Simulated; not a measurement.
# Dielectric response of CdO (001) films, part 4 of 5

Aim: the electronic and static ε of rocksalt CdO (001) from films of several thicknesses in a field.

Plane-wave DFT, PBE, built-in PAW.

So far. Step 16 (Field on, atoms free, 10 atoms, units 5, field -0.05 …): The dipole is -0.0375 e·Å. Step 17 (Response with the atoms relaxed, 10 atoms, units 5): The induced dipole is that of a conductor 12.28 Å thick.

**18. Relaxation, 16 atoms, units 8**

This step: plane-wave DFT, PBE, built-in PAW.

System of this step: CdO (001), 8 units. The cell holds 16 atoms: 8 Cd and 8 O. Cell: a = 3.323 Å, b = 3.323 Å, c = 34.450 Å, α = 90.0°, β = 90.0°, γ = 90.0°. It derives from CdO (rocksalt CdO). Vacuum lies along c.

The next thickness, treated alike, so that differences show the interior and the faces cancel.

The input, input.yaml:

```yaml
crystal:
  lattice:
    - [3.32340187, 0.0, 0.0]
    - [0.0, 3.32340187, 0.0]
    - [0.0, 0.0, 34.45]
  atoms:
    - { symbol: Cd, position: [0.5, 0.5, 0.2612481858] }
    - { symbol: O, position: [0.0, 0.0, 0.2612481858] }
    - { symbol: Cd, position: [0.0, 0.0, 0.3294629898] }
    - { symbol: O, position: [0.5, 0.5, 0.3294629898] }
    - { symbol: Cd, position: [0.5, 0.5, 0.3976777939] }
    - { symbol: O, position: [0.0, 0.0, 0.3976777939] }
    - { symbol: Cd, position: [0.0, 0.0, 0.465892598] }
    - { symbol: O, position: [0.5, 0.5, 0.465892598] }
    - { symbol: Cd, position: [0.5, 0.5, 0.534107402] }
    - { symbol: O, position: [0.0, 0.0, 0.534107402] }
    - { symbol: Cd, position: [0.0, 0.0, 0.6023222061] }
    - { symbol: O, position: [0.5, 0.5, 0.6023222061] }
    - { symbol: Cd, position: [0.5, 0.5, 0.6705370102] }
    - { symbol: O, position: [0.0, 0.0, 0.6705370102] }
    - { symbol: Cd, position: [0.0, 0.0, 0.7387518142] }
    - { symbol: O, position: [0.5, 0.5, 0.7387518142] }
kpoints:
  mp_grid: { grid: [10, 10, 1] }
hamiltonian:
  xc: pbe
scf:
  occupations: { method: fermi_dirac, width: 0.03 }
  convergence: { dr2_threshold: 1.0e-09 }
efield:
  axis: 3
  dipole_correction: true
  ramp_position: 0.97
  ramp_width: 0.06
relax:
  f_tol: 0.003
  max_steps: 100
output:
  write_potential: true
  write_density: true
  volumetric_format: npy
```

Started as:

```
dft run input.yaml --threads 4 --pin off --max-ram 8192MiB --backend cpu --events-out ev --progress --plain --runs-dir out
```

Numbers of over 12 decimals in the logs are rounded to 6 here.

What it wrote:

```text
[...]
Crystal: 16 atoms, lattice volume = 380.500 Å³
Basis set: ecut = 420 eV, 7507 PW (Γ), exchange–correlation on 48×48×480 points (8 copies of the dense FFT grid, shifted against one another)
Bands: 125, of which v1, the nominal top of the filled ones, is band 104 counted from 1 (103 counted from 0)
Symmetry: 8 space group operations
k-points: 21 of 100
[...]
- { symbol: O, position: [0.5, 0.5, 0.464834] }
    - { symbol: Cd, position: [0.5, 0.5, 0.535180] }
    - { symbol: O, position: [0, 0.0, 0.535166] }
    - { symbol: Cd, position: [0, 0.0, 0.605514] }
    - { symbol: O, position: [0.5, 0.5, 0.605526] }
    - { symbol: Cd, position: [0.5, 0.5, 0.675929] }
    - { symbol: O, position: [0, 0.0, 0.675793] }
    - { symbol: Cd, position: [0, 0.0, 0.745532] }
    - { symbol: O, position: [0.5, 0.5, 0.745933] }
[key lines of the parts left out:]
SCF converged after 6 iterations
Free energy (F): -70570.806004 eV
Fermi energy:    4.799350 eV
Dipole field:    D = -0.000000 V/Å  (p = -0.000000 e·Å, saw-weighted, corrected)
Work function:   Φ+ = 4.7592 eV   Φ− = 4.7592 eV
```

Wall time 2 min (4 threads of Arm Neoverse V2, shared host); peak memory 1.5 GiB; 8 min of CPU time.

Relaxation path:

```
step  energy less that of the first step (eV)  largest force component (eV/Å)
   1                                   0.0000                          0.2040
   2                                  -0.0741                          0.0617
   3                                  -0.0902                          0.0149
   4                                  -0.0903                          0.0091
   5                                  -0.0904                          0.0002
```

The run keeps the 8 symmetry operations that it works with, so distortions that break them were not tested.

The atoms that moved most (Å):

```
atom     dx     dy      dz  length
 O16  0.000  0.000   0.247   0.247
  O2  0.000  0.000  -0.247   0.247
Cd15  0.000  0.000   0.234   0.234
 Cd1  0.000  0.000  -0.234   0.234
 Cd3  0.000  0.000  -0.186   0.186
Cd13  0.000  0.000   0.186   0.186
 O14  0.000  0.000   0.181   0.181
  O4  0.000  0.000  -0.181   0.181
```

Final coordinates:

```cif
data_structure
_symmetry_space_group_name_H-M 'P 1'
_symmetry_Int_Tables_number 1
_cell_length_a 3.3234
_cell_length_b 3.3234
_cell_length_c 34.4500
_cell_angle_alpha 90.000
_cell_angle_beta 90.000
_cell_angle_gamma 90.000
_cell_volume 380.50
loop_
_atom_site_label
_atom_site_type_symbol
_atom_site_fract_x
_atom_site_fract_y
_atom_site_fract_z
_atom_site_occupancy
Cd1 Cd 0.50000 0.50000 0.25447 1
O2 O 0.00000 0.00000 0.25407 1
Cd3 Cd 0.00000 0.00000 0.32407 1
O4 O 0.50000 0.50000 0.32421 1
Cd5 Cd 0.50000 0.50000 0.39449 1
O6 O 0.00000 0.00000 0.39447 1
Cd7 Cd 0.00000 0.00000 0.46482 1
O8 O 0.50000 0.50000 0.46483 1
Cd9 Cd 0.50000 0.50000 0.53518 1
O10 O 0.00000 0.00000 0.53517 1
Cd11 Cd 0.00000 0.00000 0.60551 1
O12 O 0.50000 0.50000 0.60553 1
Cd13 Cd 0.50000 0.50000 0.67593 1
O14 O 0.00000 0.00000 0.67579 1
Cd15 Cd 0.00000 0.00000 0.74553 1
O16 O 0.50000 0.50000 0.74593 1
```

Running mean over 2.35 Å of the planar mean; the ramp of the sawtooth is left out. Electron's electrostatic potential energy less the Fermi level against z:

```
z (Å)  electron's electrostatic potential energy less the Fermi level (eV)
    4                                                                 4.76
    5                                                                 4.76
    6                                                                 4.70
    7                                                                 3.61
    8                                                                -1.90
    9                                                                -3.63
   10                                                                -3.40
   11                                                                -3.62
   12                                                                -3.32
   13                                                                -3.46
   14                                                                -3.55
   15                                                                -3.26
   16                                                                -3.62
   17                                                                -3.27
   18                                                                -3.54
   19                                                                -3.48
   20                                                                -3.33
   21                                                                -3.61
   22                                                                -3.22
   23                                                                -3.58
   24                                                                -3.50
   25                                                                -3.56
   26                                                                -3.25
   27                                                                 1.38
   28                                                                 4.54
   29                                                                 4.75
   30                                                                 4.76
   31                                                                 4.76
```

The relaxation took 5 steps and lowered the energy by 0.090 eV; the largest force on the free atoms ends at 2.2e-4 eV/Å.

The work function of the upper face is 4.76 eV.

**19. The series together**

Times are for 4 threads of Arm Neoverse V2, shared host. The runs compared:

```
no.  units  work function, upper face (eV)   time  memory (GiB)
  1      3                           4.807   17 s          0.61
  2      5                           4.780   45 s          0.95
  3      8                           4.759  2 min           1.5
```

The runs together. Table of valence density, planar mean by z:

```
z (Å)  3 (e/Å³)  5 (e/Å³)  8 (e/Å³)
  5.5    9.2e-5    1.1e-4    1.6e-4
  6.0    3.8e-4    4.7e-4    6.3e-4
  6.5   0.00152   0.00190   0.00260
  7.0   0.00648   0.00816    0.0114
  7.5    0.0292    0.0376    0.0540
  8.0     0.165     0.228     0.357
  8.5      1.16      1.46      1.87
  9.0      2.41      2.25      1.96
  9.5     0.783     0.609     0.391
 10.0     0.149     0.140     0.135
 10.5     0.247     0.340     0.514
 11.0      1.55      1.83      2.19
 11.5      2.27      2.02      1.61
 12.0     0.555     0.429     0.272
 12.5     0.131     0.128     0.136
 13.0     0.365     0.471     0.705
 13.5      1.91      2.08      2.37
 14.0      1.94      1.73      1.31
 14.5     0.362     0.315     0.213
 15.0    0.0564     0.136     0.162
 15.5    0.0117     0.626     0.942
 16.0   0.00271      2.28      2.41
 16.5    6.6e-4      1.45      1.03
 17.0    1.7e-4     0.242     0.174
 17.5    3.9e-5     0.162     0.202
 18.0    6.4e-6     0.889      1.21
 18.5    3.7e-6      2.39      2.36
 19.0         0      1.07     0.782
 19.5         0     0.152     0.149
 20.0    4.2e-6    0.0270     0.249
 20.5         0   0.00604      1.50
 21.0         0   0.00139      2.28
 21.5         0    3.5e-4     0.591
 22.0         0    8.9e-5     0.130
 22.5         0    2.2e-5     0.334
```

**20. The relaxed film, single point, 16 atoms, units 8**

The next thickness, treated alike, so that differences show the interior and the faces cancel.

The input, input.yaml:

```yaml
crystal:
  lattice:
    - [3.32340187, 0.0, 0.0]
    - [0.0, 3.32340187, 0.0]
    - [0.0, 0.0, 34.45]
  atoms:
    - { symbol: Cd, position: [0.5, 0.5, 0.2544677418] }
    - { symbol: O, position: [0.0, 0.0, 0.2540669369] }
    - { symbol: Cd, position: [0.0, 0.0, 0.3240713414] }
    - { symbol: O, position: [0.5, 0.5, 0.3242066009] }
    - { symbol: Cd, position: [0.5, 0.5, 0.3944862779] }
    - { symbol: O, position: [0.0, 0.0, 0.3944738227] }
    - { symbol: Cd, position: [0.0, 0.0, 0.4648200494] }
    - { symbol: O, position: [0.5, 0.5, 0.4648343376] }
    - { symbol: Cd, position: [0.5, 0.5, 0.5351799491] }
    - { symbol: O, position: [0.0, 0.0, 0.5351656627] }
    - { symbol: Cd, position: [0.0, 0.0, 0.6055137213] }
    - { symbol: O, position: [0.5, 0.5, 0.6055261774] }
    - { symbol: Cd, position: [0.5, 0.5, 0.675928658] }
    - { symbol: O, position: [0.0, 0.0, 0.6757933998] }
    - { symbol: Cd, position: [0.0, 0.0, 0.7455322586] }
    - { symbol: O, position: [0.5, 0.5, 0.7459330645] }
kpoints:
  mp_grid: { grid: [10, 10, 1] }
hamiltonian:
  xc: pbe
scf:
  occupations: { method: fermi_dirac, width: 0.03 }
  convergence: { dr2_threshold: 1.0e-09 }
efield:
  axis: 3
  dipole_correction: true
  ramp_position: 0.97
  ramp_width: 0.06
output:
  eigenvalues: true
  dos: { projected: true, e_range: [-7, 7] }
  write_potential: true
  write_density: true
  volumetric_format: npy
checkpoint:
  write: end8.run
  compress: false
  write_wavefunctions: false
```

What it wrote:

```text
[...]
Crystal: 16 atoms, lattice volume = 380.500 Å³
Basis set: ecut = 420 eV, 7507 PW (Γ)
Bands: 125, of which v1, the nominal top of the filled ones, is band 104 counted from 1 (103 counted from 0)
Symmetry: 8 space group operations
k-points: 21 of 100
[...]
k-point 0: bands = [... 100 lower, 3.3405, 3.3405, 3.3705, 3.3705, 4.3771, 4.9486, 5.7761, 6.7115, ... 17 higher]
  k-point 1: bands = [... 100 lower, 3.5188, 3.5313, 3.6042, 3.6251, 5.0968, 5.4057, 6.0359, 6.8759, ... 17 higher]
  k-point 2: bands = [... 100 lower, 3.8682, 3.8913, 3.9281, 3.9832, 6.2330, 6.3646, 6.7149, 7.3237, ... 17 higher]
  k-point 20: bands = [... 100 lower, 2.8629, 2.8629, 3.2829, 3.2829, 8.1320, 8.1320, 8.7712, 8.7712, ... 17 higher]
[key lines of the parts left out:]
SCF converged after 9 iterations
Free energy (F): -70570.806216 eV
Fermi energy:    4.799327 eV
Dipole field:    D = 0.000000 V/Å  (p = 0.000000 e·Å, saw-weighted, corrected)
Work function:   Φ+ = 4.7593 eV   Φ− = 4.7593 eV
```

Run time: 38 s. Hardware: 4 threads; peak memory 1.7 GiB; 2.5 min of CPU time.

Running mean over 2.35 Å of the planar mean; the ramp of the sawtooth is left out. Electron's electrostatic potential energy less the Fermi level against z:

z (Å), electron's electrostatic potential energy less the Fermi level (eV) and a bar from the least value:
```
        4       4.76 ##############################
        5       4.76 ##############################
        6       4.70 ##############################
        7       3.61 ##########################
        8      -1.90 ######
        9      -3.63 
       10      -3.40 #
       11      -3.62 
       12      -3.32 #
       13      -3.46 #
       14      -3.55 
       15      -3.26 #
       16      -3.62 
       17      -3.27 #
       18      -3.54 
       19      -3.48 #
       20      -3.33 #
       21      -3.61 
       22      -3.22 #
       23      -3.58 
       24      -3.50 
       25      -3.56 
       26      -3.25 #
       27       1.38 ##################
       28       4.54 #############################
       29       4.75 ##############################
       30       4.76 ##############################
       31       4.76 ##############################
```

The work function of the upper face is 4.76 eV.

**21. Atoms held, 16 atoms, units 8, field 0.1 V/Å**

input.yaml: that of step 20 with these lines changed.

```diff
@@ -28,3 +28,3 @@
   occupations: { method: fermi_dirac, width: 0.03 }
-  convergence: { dr2_threshold: 1.0e-09 }
+  convergence: { dr2_threshold: 1.0e-10 }
 efield:
@@ -34,5 +34,4 @@
   ramp_width: 0.06
+  amplitude: 0.1
 output:
-  eigenvalues: true
-  dos: { projected: true, e_range: [-7, 7] }
   write_potential: true
@@ -40,5 +39 @@
   volumetric_format: npy
-checkpoint:
-  write: end8.run
-  compress: false
-  write_wavefunctions: false
```

What it wrote:

```text
[...]
Crystal: 16 atoms, lattice volume = 380.500 Å³
Basis set: ecut = 420 eV, 7507 PW (Γ)
Bands: 125, of which v1, the nominal top of the filled ones, is band 104 counted from 1 (103 counted from 0)
Symmetry: 8 space group operations
k-points: 21 of 100
[...]
k-point 0: bands = [... 100 lower, 3.3406, 3.3406, 3.3784, 3.3784, 4.3765, 4.9488, 5.7768, 6.7120, ... 17 higher]
  k-point 1: bands = [... 100 lower, 3.5268, 3.5298, 3.6075, 3.6303, 5.0951, 5.4061, 6.0367, 6.8765, ... 17 higher]
  k-point 2: bands = [... 100 lower, 3.8685, 3.9000, 3.9313, 3.9870, 6.2271, 6.3670, 6.7167, 7.3247, ... 17 higher]
  k-point 20: bands = [... 100 lower, 2.8652, 2.8685, 3.2417, 3.3197, 8.0850, 8.1750, 8.7722, 8.7750, ... 17 higher]
[key lines of the parts left out:]
SCF converged after 13 iterations
Free energy (F): -70570.811902 eV
Fermi energy:    4.806333 eV
Dipole field:    D = 0.054018 V/Å  (p = 0.113589 e·Å, saw-weighted, corrected)
```

Run time: 44 s. Hardware: 4 threads; peak memory 1.7 GiB.

The dipole is 0.114 e·Å.

**22. Atoms held, 16 atoms, units 8, field -0.1 V/Å**

input.yaml: that of step 21 with these lines changed.

```diff
@@ -34,3 +34,3 @@
   ramp_width: 0.06
-  amplitude: 0.1
+  amplitude: -0.1
 output:
```

What it wrote:

```text
[...]
Crystal: 16 atoms, lattice volume = 380.500 Å³
Basis set: ecut = 420 eV, 7507 PW (Γ)
Bands: 125, of which v1, the nominal top of the filled ones, is band 104 counted from 1 (103 counted from 0)
Symmetry: 8 space group operations
k-points: 21 of 100
[...]
k-point 0: bands = [... 100 lower, 3.3406, 3.3406, 3.3784, 3.3784, 4.3765, 4.9488, 5.7768, 6.7120, ... 17 higher]
  k-point 1: bands = [... 100 lower, 3.5268, 3.5298, 3.6075, 3.6303, 5.0951, 5.4061, 6.0367, 6.8765, ... 17 higher]
  k-point 2: bands = [... 100 lower, 3.8685, 3.9000, 3.9313, 3.9870, 6.2271, 6.3670, 6.7167, 7.3247, ... 17 higher]
  k-point 20: bands = [... 100 lower, 2.8652, 2.8685, 3.2417, 3.3197, 8.0850, 8.1750, 8.7722, 8.7750, ... 17 higher]
[key lines of the parts left out:]
SCF converged after 13 iterations
Free energy (F): -70570.811902 eV
Fermi energy:    4.806333 eV
Dipole field:    D = -0.054018 V/Å  (p = -0.113589 e·Å, saw-weighted, corrected)
```

Run time: 44 s. Hardware: 4 threads; peak memory 1.7 GiB; 2.9 min of CPU time.

The dipole is -0.114 e·Å.

**23. Response with the atoms held, 16 atoms, units 8**

This step: plane-wave DFT, PBE, built-in PAW; response to a field along the normal, atoms held.

Local field over the applied field, running mean. From the potentials at -0.1 and 0.1 V/Å; running mean over 2.35 Å, taken twice. The local field over applied field by z:

z (Å), local field over applied field and a bar:
```
        4      0.998 ##############################
        5      0.983 ##############################
        6      0.902 ###########################
        7      0.682 ####################
        8      0.374 ###########
        9      0.153 ####
       10      0.077 ##
       11      0.063 #
       12      0.051 #
       13      0.041 #
       14      0.032 
       15      0.026 
       16      0.023 
       17      0.022 
       18      0.022 
       19      0.025 
       20      0.029 
       21      0.037 
       22      0.047 #
       23      0.058 #
       24      0.069 #
       25      0.104 ###
       26      0.256 #######
       27      0.545 ################
       28      0.821 #########################
       29      0.960 #############################
       30      0.994 ##############################
```

The induced dipole is that of a conductor 18.61 Å thick.

**24. Relaxing in the field, 16 atoms, units 8, field 0.05 V/Å**

This step: plane-wave DFT, PBE, built-in PAW.

The same pair of relaxations in the field for this thickness.

input.yaml: that of step 22 with these lines changed.

```diff
@@ -34,3 +34,6 @@
   ramp_width: 0.06
-  amplitude: -0.1
+  amplitude: 0.05
+relax:
+  f_tol: 0.0006
+  max_steps: 70
 output:
```

What it wrote:

```text
[...]
Crystal: 16 atoms, lattice volume = 380.500 Å³
Basis set: ecut = 420 eV, 7507 PW (Γ), exchange–correlation on 48×48×480 points (8 copies of the dense FFT grid, shifted against one another)
Bands: 125, of which v1, the nominal top of the filled ones, is band 104 counted from 1 (103 counted from 0)
Symmetry: 8 space group operations
k-points: 21 of 100
[...]
- { symbol: Cd, position: [0, 0.0, 0.464841] }
    - { symbol: O, position: [0.5, 0.5, 0.464816] }
    - { symbol: Cd, position: [0.5, 0.5, 0.535200] }
    - { symbol: O, position: [0, 0.0, 0.535147] }
    - { symbol: Cd, position: [0, 0.0, 0.605536] }
    - { symbol: O, position: [0.5, 0.5, 0.605503] }
    - { symbol: Cd, position: [0.5, 0.5, 0.675949] }
    - { symbol: O, position: [0, 0.0, 0.675774] }
    - { symbol: Cd, position: [0, 0.0, 0.745575] }
    - { symbol: O, position: [0.5, 0.5, 0.745883] }
[key lines of the parts left out:]
SCF converged after 7 iterations
Free energy (F): -70570.807486 eV
Fermi energy:    4.799625 eV
Dipole field:    D = 0.028212 V/Å  (p = 0.059323 e·Å, saw-weighted, corrected)
```

The job ended after 2 min (4 threads; peak memory 1.5 GiB).

The relaxation took 5 steps and lowered the energy by 6.0e-5 eV; the largest force on the free atoms ends at 5.0e-4 eV/Å.

The dipole is 0.0593 e·Å.

**25. Field on, atoms free, 16 atoms, units 8, field -0.05 V/Å**

The opposite sign, again from the field-free geometry; the difference of the two cancels what relaxes without a field.

input.yaml: that of step 24 with these lines changed.

```diff
@@ -34,3 +34,3 @@
   ramp_width: 0.06
-  amplitude: 0.05
+  amplitude: -0.05
 relax:
```

What it wrote:

```text
[...]
Crystal: 16 atoms, lattice volume = 380.500 Å³
Basis set: ecut = 420 eV, 7507 PW (Γ), exchange–correlation on 48×48×480 points (8 copies of the dense FFT grid, shifted against one another)
Bands: 125, of which v1, the nominal top of the filled ones, is band 104 counted from 1 (103 counted from 0)
Symmetry: 8 space group operations
k-points: 21 of 100
[...]
- { symbol: Cd, position: [0, 0.0, 0.464800] }
    - { symbol: O, position: [0.5, 0.5, 0.464853] }
    - { symbol: Cd, position: [0.5, 0.5, 0.535159] }
    - { symbol: O, position: [0, 0.0, 0.535184] }
    - { symbol: Cd, position: [0, 0.0, 0.605490] }
    - { symbol: O, position: [0.5, 0.5, 0.605548] }
    - { symbol: Cd, position: [0.5, 0.5, 0.675904] }
    - { symbol: O, position: [0, 0.0, 0.675811] }
    - { symbol: Cd, position: [0, 0.0, 0.745489] }
    - { symbol: O, position: [0.5, 0.5, 0.745982] }
[key lines of the parts left out:]
SCF converged after 7 iterations
Free energy (F): -70570.807486 eV
Fermi energy:    4.799625 eV
Dipole field:    D = -0.028212 V/Å  (p = -0.059323 e·Å, saw-weighted, corrected)
```

Wall time 2 min (4 threads); peak memory 1.5 GiB; 7.8 min of CPU time.

The relaxation took 5 steps and lowered the energy by 6.0e-5 eV; the largest force on the free atoms ends at 5.0e-4 eV/Å.

The dipole is -0.0593 e·Å.

[end of part 4 of 5]

[Logs are printed without paths, hosts, clocks, repeated set-up lines and the standing remarks that a program may print on its own settings, such as how far it seeks lower states.]

[Hosts, paths, dates, database ids (printed as entryN), source tags and the programs' standing remarks are cut or masked in the printed files.]

[Maps of the electrostatic potential energy from the program leave out the sawtooth potential of an applied field or a dipole correction, so their vacuum need not be flat; planar profiles and work functions include it.]
